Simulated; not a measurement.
# Lattice dynamics of (YN)3(CdO)1 [001] superlattice, started as rocksalt type

Task: relax (YN)3(CdO)1 [001] superlattice, started as rocksalt type, then find its harmonic phonons.

Program: an electronic-structure code. Level of theory: DFT LDA, scalar-relativistic, plane waves, PAW. Results are calculated unless marked as measured.

The structure was built from a prototype and need not be the compound's stable phase.

## Step 1: The structure

It takes space group P4/mmm (No. 123, tetragonal). The conventional cell has a = 3.422 Å, b = 3.422 Å, c = 9.680 Å, α = 90.00°, β = 90.00°, γ = 90.00°. Cd has 4 O at 2.42 Å and 2 N at 2.42 Å nearest. Nearest to N lie 5 Y at 2.42 Å and 1 Cd at 2.42 Å. Nearest to N lie 6 Y at 2.42 Å. Nearest to O lie 4 Cd at 2.42 Å and 2 Y at 2.42 Å. Y has 1 O at 2.42 Å and 5 N at 2.42 Å nearest. Y has 6 N at 2.42 Å nearest. Farther neighbours and most contacts between anions are not listed.

Coordinates:

```cif
data_structure
_symmetry_space_group_name_H-M 'P 1'
_symmetry_Int_Tables_number 1
_cell_length_a 3.4224
_cell_length_b 3.4224
_cell_length_c 9.6800
_cell_angle_alpha 90.000
_cell_angle_beta 90.000
_cell_angle_gamma 90.000
_cell_volume 113.38
loop_
_atom_site_label
_atom_site_type_symbol
_atom_site_fract_x
_atom_site_fract_y
_atom_site_fract_z
_atom_site_occupancy
Cd1 Cd 0.50000 0.50000 0.75000 1
N2 N 0.50000 0.50000 0.00000 1
N3 N 0.00000 0.00000 0.25000 1
N4 N 0.50000 0.50000 0.50000 1
O5 O 0.00000 0.00000 0.75000 1
Y6 Y 0.00000 0.00000 0.00000 1
Y7 Y 0.50000 0.50000 0.25000 1
Y8 Y 0.00000 0.00000 0.50000 1
```

## Step 2: Rough relaxation

The start is far from rest, so a relaxation with loose tolerances brings it close first.

input.yaml reads:

```yaml
crystal:
  lattice:
    - [2.42, 2.42, 0.0]
    - [-2.42, 2.42, 0.0]
    - [0.0, 0.0, 9.68]
  atoms:
    - { symbol: Cd, position: [0.5, 0.5, 0.75] }
    - { symbol: "N", position: [0.5, 0.5, 0.0] }
    - { symbol: "N", position: [0.0, 0.0, 0.25] }
    - { symbol: "N", position: [0.5, 0.5, 0.5] }
    - { symbol: O, position: [0.0, 0.0, 0.75] }
    - { symbol: "Y", position: [0.0, 0.0, 0.0] }
    - { symbol: "Y", position: [0.5, 0.5, 0.25] }
    - { symbol: "Y", position: [0.0, 0.0, 0.5] }
kpoints:
  mp_grid: { grid: [6, 6, 2] }
hamiltonian:
  xc: lda
scf:
  occupations: { method: gaussian, width: 0.1 }
output:
  forces: true
  stress: true
  eigenvalues: true
relax:
  adjacent_minimum: "off"
  f_tol: 0.05
  max_steps: 80
  cell: { stress_tol: 0.5 }
```

Started as:

```
dft run input.yaml --threads 8 --pin off --max-ram 14336MiB --backend cpu --events-out ev --progress --plain --runs-dir out
```

Numbers of over 12 decimals in the logs are rounded to 6 here.

The log of the run:

```text
The last accepted step is kept in <dir> (removed where the run ends without a failure and the disk answers)
Engine: dft, x86_64-unknown-linux-gnu
Pseudopotentials: kind: paw
Pseudopotential: Cd, paw, valence charge 20, recommended cutoff 420 eV (normal), Cd.paw
Pseudopotential: N, paw, valence charge 5, recommended cutoff 420 eV (normal), N.paw
[...]
- [-2.417582, 2.417582, 0.0]
    - [0.0, 0.0, 9.318447]
  atoms:
    - { symbol: Cd, position: [0.500000, 0.500000, 0.750000] }
    - { symbol: N, position: [0.500000, 0.500000, -0.00244881] }
    - { symbol: N, position: [0, 0, 0.250000] }
    - { symbol: N, position: [0.500000, 0.500000, 0.502449] }
    - { symbol: O, position: [0, 0, 0.750000] }
    - { symbol: Y, position: [0, 0, -0.00968286] }
    - { symbol: Y, position: [0.500000, 0.500000, 0.250000] }
    - { symbol: Y, position: [0, 0, 0.509683] }
[key lines of the parts left out:]
SCF converged after 6 iterations
Free energy (F): -21042.897534 eV
Fermi energy:    12.912740 eV
P = ⅓ Tr σ = 0.0316 GPa (0.316 kbar)
```

Run time: 7.9 s. Hardware: 8 threads of AMD EPYC 7R43, shared host; peak memory 0.64 GiB; 50 s of CPU time.

The steps of the relaxation:

```
step  energy less that of the first step (eV)  largest force component (eV/Å)  pressure (GPa)  volume (Å³)
   1                                   0.0000                          1.2762           -6.33       113.38
   2                                   0.0199                          1.9366            8.25       104.74
   3                                  -0.2510                          0.4261           -1.36       109.75
   4                                  -0.2875                          0.0893            2.12       107.81
   5                                  -0.2935                          0.0143            0.16       108.93
  6*                                  -0.2843                          0.0140            0.03       108.93
```

Relaxation steps marked * repeat the geometry before them on a plane-wave basis chosen anew for their cell, so energy and pressure can jump there. Relaxation step 2 was tried and not accepted.

The run keeps the 16 symmetry operations that it works with, so distortions that break them were not tested.

```
conventional cell, symmetrised  before  after  change
                         a (Å)   3.422  3.419  -0.1 %
                         b (Å)   3.422  3.419  -0.1 %
                         c (Å)   9.680  9.318  -3.7 %
              volume (Å³/atom)   14.17  13.62  -3.9 %
```

The atoms that moved most (Å, as changes of fractional coordinates times the final cell):

| atom | dx | dy | dz | length |
| --- | --- | --- | --- | --- |
| Y8 | 0.000 | 0.000 | 0.090 | 0.090 |
| Y6 | 0.000 | 0.000 | -0.090 | 0.090 |
| N4 | 0.000 | 0.000 | 0.023 | 0.023 |
| N2 | 0.000 | 0.000 | -0.023 | 0.023 |

Final coordinates:

```xyz
8
Lattice="2.4176 2.4176 0.0000 -2.4176 2.4176 0.0000 0.0000 0.0000 9.3184" Properties=species:S:1:pos:R:3 pbc="T T T"
Cd    0.0000    2.4176    6.9888
N     0.0000    2.4176   -0.0228
N     0.0000    0.0000    2.3296
N     0.0000    2.4176    4.6820
O     0.0000    0.0000    6.9888
Y     0.0000    0.0000   -0.0902
Y     0.0000    2.4176    2.3296
Y     0.0000    0.0000    4.7495
```

A gap read on the k-mesh alone can miss the band edges.

Numbers from this step:

* pressure: 0.03159 GPa
* volume per atom: 13.62 Å³
* gap on the k-mesh: 0.3790 eV
* direct gap on mesh: 0.3790 eV

In this step the volume went from 14.17 to 13.62 Å³/atom.

## Step 3: Bringing the structure to rest

Harmonic phonons are second derivatives at a point where the forces vanish, and they are wanted at zero stress, so atoms and cell are relaxed first.

input.yaml reads:

```yaml
crystal:
  lattice:
    - [2.417582288, 2.417582288, 0.0]
    - [-2.417582288, 2.417582288, 0.0]
    - [0.0, 0.0, 9.3184471992]
  atoms:
    - { symbol: Cd, position: [0.5, 0.5, 0.75] }
    - { symbol: "N", position: [0.5, 0.5, -0.0024488075] }
    - { symbol: "N", position: [0.0, 0.0, 0.25] }
    - { symbol: "N", position: [0.5, 0.5, 0.5024488075] }
    - { symbol: O, position: [0.0, 0.0, 0.75] }
    - { symbol: "Y", position: [0.0, 0.0, -0.0096828591] }
    - { symbol: "Y", position: [0.5, 0.5, 0.25] }
    - { symbol: "Y", position: [0.0, 0.0, 0.5096828591] }
kpoints:
  mp_grid: { grid: [10, 10, 4] }
hamiltonian:
  xc: lda
scf:
  occupations: { method: gaussian, width: 0.02 }
output:
  forces: true
  stress: true
  eigenvalues: true
  write_density: true
  write_potential: true
  elf: true
  volumetric_format: npy
relax:
  adjacent_minimum: "off"
  f_tol: 0.005
  max_steps: 80
  cell: { stress_tol: 0.05 }
```

The log of the run:

```text
[...]
Crystal: 8 atoms, lattice volume = 108.927 Å³
Basis set: ecut = 420 eV, 2147 PW (Γ)
Bands: 45, of which v1, the nominal top of the filled ones, is band 37 counted from 1 (36 counted from 0)
Symmetry: 16 space group operations
[...]
k-points: 63 of 400
[...]
SCF iter   1: F=—  HF=-21042.957038 eV  |F-HF|=—  |Δ(HF+E_count)|=         —  Δρ=1.30e-2  dr2=1.95e-1  ethr=1.77e-3  ⟨swp⟩=6.7  Hψ=10579  notcnv=0  defer=1
[...]
SCF iter   7: F=-21042.910897 eV  HF=-21042.910897 eV  |F-HF|=1.83e-8  |Δ(HF+E_count)|=   6.27e-8  Δρ=5.54e-6  dr2=2.80e-8  ethr=1.35e-10  ⟨swp⟩=13.5  Hψ=17799  notcnv=0
SCF 1 converged in 7 iterations: F = -21042.910897 eV  dr2 = 2.80e-8
[...]
relax step   1: F+E_penalty+E_count = -21042.91089739 eV  Δ(F+E_penalty+E_count) = +0.000e0 eV  max|allowed force component| = 1.313e-2 eV/Å  Δτ_max = 0.0000 Å  P = -0.010 GPa  Ω = 108.927 Å³  (7 SCF iters, dr2 threshold 1.00e-7 eV, accepted)
Crystal: 8 atoms, lattice volume = 108.930 Å³
[...]
SCF iter   6: F=-21042.910966 eV  HF=-21042.910966 eV  |F-HF|=1.16e-10  |Δ(HF+E_count)|=  4.22e-10  Δρ=4.42e-7  dr2=1.56e-10  ethr=3.39e-12  ⟨swp⟩=4.5  Hψ=14054  notcnv=0
SCF 2 converged in 6 iterations: F = -21042.910966 eV  dr2 = 1.56e-10
relax step   2: F+E_penalty+E_count = -21042.91096567 eV  Δ(F+E_penalty+E_count) = -6.827e-5 eV  max|allowed force component| = 2.149e-2 eV/Å  Δτ_max = 0.0016 Å  P = -0.002 GPa  Ω = 108.930 Å³  energy of the carried Pulay correction = -8.212e-6 eV  (6 SCF iters, dr2 threshold 1.13e-7 eV, accepted)
Crystal: 8 atoms, lattice volume = 108.937 Å³
[...]
SCF iter   6: F=-21042.910971 eV  HF=-21042.910971 eV  |F-HF|=1.46e-11  |Δ(HF+E_count)|=  3.02e-10  Δρ=2.21e-7  dr2=4.26e-11  ethr=1.29e-12  ⟨swp⟩=4.0  Hψ=13508  notcnv=0
SCF 3 converged in 6 iterations: F = -21042.910971 eV  dr2 = 4.26e-11
relax step   3: F+E_penalty+E_count = -21042.91097090 eV  Δ(F+E_penalty+E_count) = -5.238e-6 eV  max|allowed force component| = 2.670e-3 eV/Å  Δτ_max = 0.0009 Å  P = -0.006 GPa  Ω = 108.937 Å³  energy of the carried Pulay correction = -2.725e-5 eV  (6 SCF iters, accepted)
[...]
SCF iter   1: F=—  HF=-21042.910987 eV  |F-HF|=—  |Δ(HF+E_count)|=         —  Δρ=1.74e-5  dr2=1.07e-8  ethr=1.62e-7  ⟨swp⟩=3.2  Hψ=17946  notcnv=0
eigensolver tolerance schedule: the retry pair's looser diagonalisation over-reported the residual by 11213.17 of it (diagonalisation noise at 1.41 of the residual, at the tolerance the schedule requests for it); recorded, not acted on — ethr = c·dr2/N_el stays at c = 1.0e-1
SCF iter   2: F=—  HF=-21042.910994 eV  |F-HF|=—  |Δ(HF+E_count)|=   6.71e-6  Δρ=8.83e-6  dr2=2.84e-9  ethr=1.44e-11  ⟨swp⟩=2.5  Hψ=5251  notcnv=0
[...]
SCF iter   8: F=-21042.910994 eV  HF=-21042.910994 eV  |F-HF|=3.64e-12  |Δ(HF+E_count)|=    0.00e0  Δρ=1.52e-9  dr2=2.33e-15  ethr=1.00e-12  ⟨swp⟩=2.0  Hψ=7842  notcnv=0
SCF 4 converged in 8 iterations: F = -21042.910994 eV  dr2 = 2.33e-15
relax step   4: F+E_penalty+E_count = -21042.91099367 eV  Δ(F+E_penalty+E_count) = -2.276e-5 eV  max|allowed force component| = 2.684e-3 eV/Å  Δτ_max = 0.0000 Å  P = -0.006 GPa  Ω = 108.937 Å³  stress off target by 2.41e-2 GPa  SCF on the basis re-selected at this cell (its energy is not comparable with the rows above)  (8 SCF iters)
basis re-selected at this cell: Δ(F+E_penalty+E_count) = -2.276e-5 eV, ΔP = +0.001 GPa vs the last step (what re-selecting the basis moved, of the pressure what is left beyond the Pulay correction that the steps carried, after the strain that the cell walked since its last selection, with what the two solves' SCF thresholds leave and, on support functions, any second-order correction that the steps lacked; it is no m [...]
SCF converged after 8 iterations
Free energy (F): -21042.910994 eV
[...]
Internal energy: -21042.910994 eV  (E = F + TS)
E sigma→0 (E₀):  -21042.910994 eV
Fermi energy:    12.896583 eV
[...]
--- Forces (eV/Å), atoms counted from 1 ---
  atom   1  Cd     0.00000000    -0.00000000     0.00000000
  atom   2  N     -0.00000000     0.00000000    -0.00243218
  atom   3  N     -0.00000000     0.00000000     0.00000000
  atom   4  N      0.00000000     0.00000000     0.00243218
  atom   5  O      0.00000000     0.00000000     0.00000000
  atom   6  Y     -0.00000000    -0.00000000    -0.00268361
  atom   7  Y     -0.00000000    -0.00000000     0.00000000
  atom   8  Y      0.00000000    -0.00000000     0.00268361
  max |Σ_I F_I| component: 4.34e-19 eV/Å
--- Stress (GPa, compression-positive) ---
        0.003258       0.000000      -0.000000
        0.000000       0.003258       0.000000
       -0.000000       0.000000      -0.024096
  P = ⅓ Tr σ = -0.0059 GPa (-0.059 kbar)
--- Band table (eV; the first three rows and the last of 63) ---
  k-point 0: bands = [... 33 lower, 12.2609, 12.2609, 12.6737, 12.6737, 13.1052, 13.8661, 14.2839, 15.2034, ... 4 higher]
  k-point 1: bands = [... 33 lower, 12.3144, 12.3144, 12.6877, 12.6877, 13.0977, 13.8787, 14.8578, 15.2005, ... 4 higher]
  k-point 2: bands = [... 33 lower, 12.3313, 12.3313, 12.7021, 12.7021, 13.0904, 13.8911, 15.1976, 15.3728, ... 4 higher]
  k-point 62: bands = [... 33 lower, 11.2487, 11.4939, 12.2123, 12.2123, 14.4384, 14.4384, 16.1509, 16.1509, ... 4 higher]
--- Relaxed structure (3 steps of the walk, 3 accepted, 1 SCFs on fresh bases) ---
[...]
cell:  # Å, volume = 108.9365 Å³
    - [2.418654, 2.418654, 0.0]
    - [-2.418654, 2.418654, 0.0]
    - [0.0, 0.0, 9.310990]
  atoms:
    - { symbol: Cd, position: [0.500000, 0.500000, 0.750000] }
    - { symbol: N, position: [0.500000, 0.500000, -0.00249287] }
    - { symbol: N, position: [0, 0, 0.25] }
    - { symbol: N, position: [0.500000, 0.500000, 0.502493] }
    - { symbol: O, position: [0, 0, 0.750000] }
    - { symbol: Y, position: [0, 0, -0.00960788] }
    - { symbol: Y, position: [0.500000, 0.500000, 0.25] }
    - { symbol: Y, position: [0, 0, 0.509608] }
```

It took 12 s on 8 threads; peak memory 0.74 GiB.

Little changed from the start: no atom moved by 0.005 Å and no cell edge by 0.1 %.

This step gave:

* pressure: -0.005860 GPa
* gap on the k-mesh: 0.3883 eV
* direct gap on mesh: 0.3883 eV

Electrostatic potential energy in the ac plane at fractional y = 0.500, with atoms of Cd and N and Y within 0.2 Å of it. With pseudopotentials it is smooth inside the atoms' cores, unlike the true potential.

Values in eV, 24 rows by 14 columns, each cell a mean:
```
 14  14  15  14   6 -17 -37 -43 -34 -12  10  15  15  14
 14  14  15  15  14   9   1  -3   2  10  15  15  15  14
 15  15  15  15  14  13  12  11  12  13  14  15  15  15
 15  15  14  12   7   2  -2  -3  -2   3   9  13  14  15
 15  14  12   5  -5 -10 -13 -14 -13 -10  -3   8  13  15
 15  14  11   0 -10 -14 -21 -25 -19 -13  -8   3  11  14
 15  14  11   2  -8 -13 -17 -19 -16 -12  -6   5  12  14
 15  15  13   9   1  -5  -9 -10  -8  -4   3  11  14  15
 15  15  15  14  12   9   7   6   7  10  13  14  15  15
 14  15  15  15  15  13  10   8  11  13  15  15  15  15
 14  14  15  15  11  -3 -20 -26 -17   0  13  15  15  14
 14  14  15  14   3 -24 -43 -46 -41 -18   8  15  15  14
 14  15  15  15   8 -13 -32 -39 -29  -8  11  15  15  14
 15  15  15  15  14  10   3  -1   4  11  15  15  15  15
 15  15  15  14  13  11  10   9  10  11  13  14  15  15
 15  14  13  10   4  -3  -9 -12  -8  -2   6  11  13  14
 14  13  10   2 -14 -28 -37 -39 -36 -26  -9   5  11  13
 14  12   8  -5 -26 -40 -46 -46 -45 -38 -21   0   9  13
 14  13   9  -2 -22 -37 -43 -45 -43 -34 -17   2  10  13
 15  14  11   6  -4 -16 -25 -28 -23 -14  -1   8  12  14
 15  15  14  12  10   7   4   2   4   7  10  13  14  15
 15  15  15  15  14  13  11  10  11  13  15  15  15  15
 14  15  15  15  12   1 -14 -21 -12   4  14  15  15  15
 14  14  15  14   3 -24 -43 -46 -41 -18   8  15  15  14
```
Columns run along a (3.4 Å; values clipped at the 3rd and 97th percentile), rows up along c (9.3 Å). Atoms in or near the plane, at fractional coordinates: Cd at (0.50, 0.75), N at (0.50, 0.00), N at (0.50, 0.50), Y at (0.50, 0.25).

ELF in the ac plane at fractional y = 0.500, with atoms of Cd and N and Y within 0.2 Å of it. It is the smooth field of the valence electrons, not physical close to the nuclei.

Values, 24 rows by 14 columns, each cell a mean:
```
0.09 0.19 0.44 0.70 0.81 0.76 0.51 0.34 0.57 0.78 0.80 0.65 0.38 0.15
0.07 0.14 0.31 0.53 0.68 0.74 0.75 0.75 0.75 0.73 0.65 0.48 0.27 0.12
0.06 0.09 0.16 0.25 0.30 0.32 0.33 0.33 0.33 0.32 0.29 0.23 0.15 0.08
0.06 0.08 0.11 0.15 0.18 0.22 0.26 0.28 0.26 0.21 0.17 0.14 0.11 0.07
0.06 0.08 0.12 0.21 0.33 0.45 0.56 0.61 0.54 0.43 0.30 0.18 0.11 0.07
0.06 0.08 0.14 0.27 0.44 0.60 0.79 0.87 0.75 0.57 0.40 0.23 0.12 0.08
0.06 0.08 0.13 0.24 0.40 0.54 0.69 0.76 0.66 0.51 0.36 0.21 0.12 0.08
0.06 0.08 0.12 0.17 0.24 0.33 0.41 0.44 0.39 0.32 0.22 0.15 0.11 0.07
0.06 0.08 0.13 0.18 0.19 0.20 0.21 0.21 0.20 0.20 0.19 0.17 0.12 0.07
0.06 0.11 0.23 0.39 0.51 0.57 0.60 0.60 0.59 0.56 0.49 0.36 0.21 0.10
0.08 0.17 0.38 0.64 0.77 0.78 0.68 0.61 0.71 0.78 0.75 0.58 0.33 0.14
0.10 0.20 0.47 0.73 0.82 0.72 0.36 0.14 0.44 0.76 0.82 0.68 0.41 0.17
0.11 0.21 0.47 0.72 0.82 0.79 0.59 0.45 0.64 0.80 0.81 0.67 0.41 0.17
0.10 0.17 0.33 0.55 0.68 0.72 0.73 0.72 0.73 0.72 0.65 0.50 0.30 0.15
0.10 0.11 0.14 0.18 0.23 0.27 0.29 0.30 0.29 0.26 0.22 0.17 0.13 0.10
0.09 0.07 0.06 0.09 0.25 0.43 0.55 0.58 0.53 0.40 0.20 0.08 0.06 0.08
0.09 0.07 0.08 0.32 0.69 0.82 0.82 0.80 0.83 0.82 0.62 0.23 0.07 0.07
0.09 0.07 0.13 0.52 0.83 0.82 0.63 0.47 0.67 0.83 0.79 0.40 0.11 0.07
0.09 0.07 0.11 0.45 0.79 0.83 0.73 0.65 0.76 0.84 0.74 0.34 0.09 0.07
0.09 0.07 0.06 0.18 0.49 0.70 0.79 0.80 0.78 0.68 0.41 0.13 0.06 0.07
0.09 0.08 0.08 0.09 0.13 0.20 0.28 0.30 0.26 0.19 0.11 0.08 0.08 0.09
0.10 0.14 0.23 0.36 0.46 0.51 0.53 0.54 0.53 0.51 0.45 0.33 0.21 0.13
0.11 0.20 0.42 0.67 0.79 0.81 0.76 0.71 0.77 0.81 0.77 0.62 0.37 0.16
0.11 0.21 0.49 0.75 0.83 0.74 0.38 0.16 0.46 0.77 0.82 0.70 0.43 0.17
```
Columns run along a (3.4 Å), rows up along c (9.3 Å). Atoms in or near the plane, at fractional coordinates: Cd at (0.50, 0.75), N at (0.50, 0.00), N at (0.50, 0.50), Y at (0.50, 0.25).

Valence density in the ac plane at fractional y = 0.500, with atoms of Cd and N and Y within 0.2 Å of it. It is the smooth field of the valence electrons, not physical close to the nuclei.

Ten steps, logarithmic in the rise over the least value, from '_' (0 e/Å³) to '@' (23 e/Å³), each cell a mean:
```
____..::--==++++++==--..____
______..::--------::....____
________....::::::....______
________..----==--::..______
______::==**##%%##**--..____
____..--++%%@@@@@@##++::..__
____..::++##%%@@%%##==::____
______..--==****++==::..____
________..::::::::....______
________..::::::::::..______
______..::====++==--::..____
____..::--++++++++==--....__
____....--==++++++==::..____
______..::::------::....____
________....::::....________
________..::------::..______
______..--==++++++==--..____
____..::==++**++**++==::____
______::==++++++++++--::____
______..::--======--::..____
________....::::::..________
________..::::::::....______
______..::--======--::..____
____..::--++++++++==--....__
```
Columns run along a (3.4 Å), rows up along c (9.3 Å). Atoms in or near the plane, at fractional coordinates: Cd at (0.50, 0.75), N at (0.50, 0.00), N at (0.50, 0.50), Y at (0.50, 0.25).

In this step the volume went from 13.62 to 13.62 Å³/atom.

(Part 1 of 3 ends here.)

[Logs are printed without paths, hosts, clocks, repeated set-up lines and the standing remarks that a program may print on its own settings, such as how far it seeks lower states.]

[Hosts, paths, dates, database ids (printed as entryN), source tags and the programs' standing remarks are cut or masked in the printed files.]
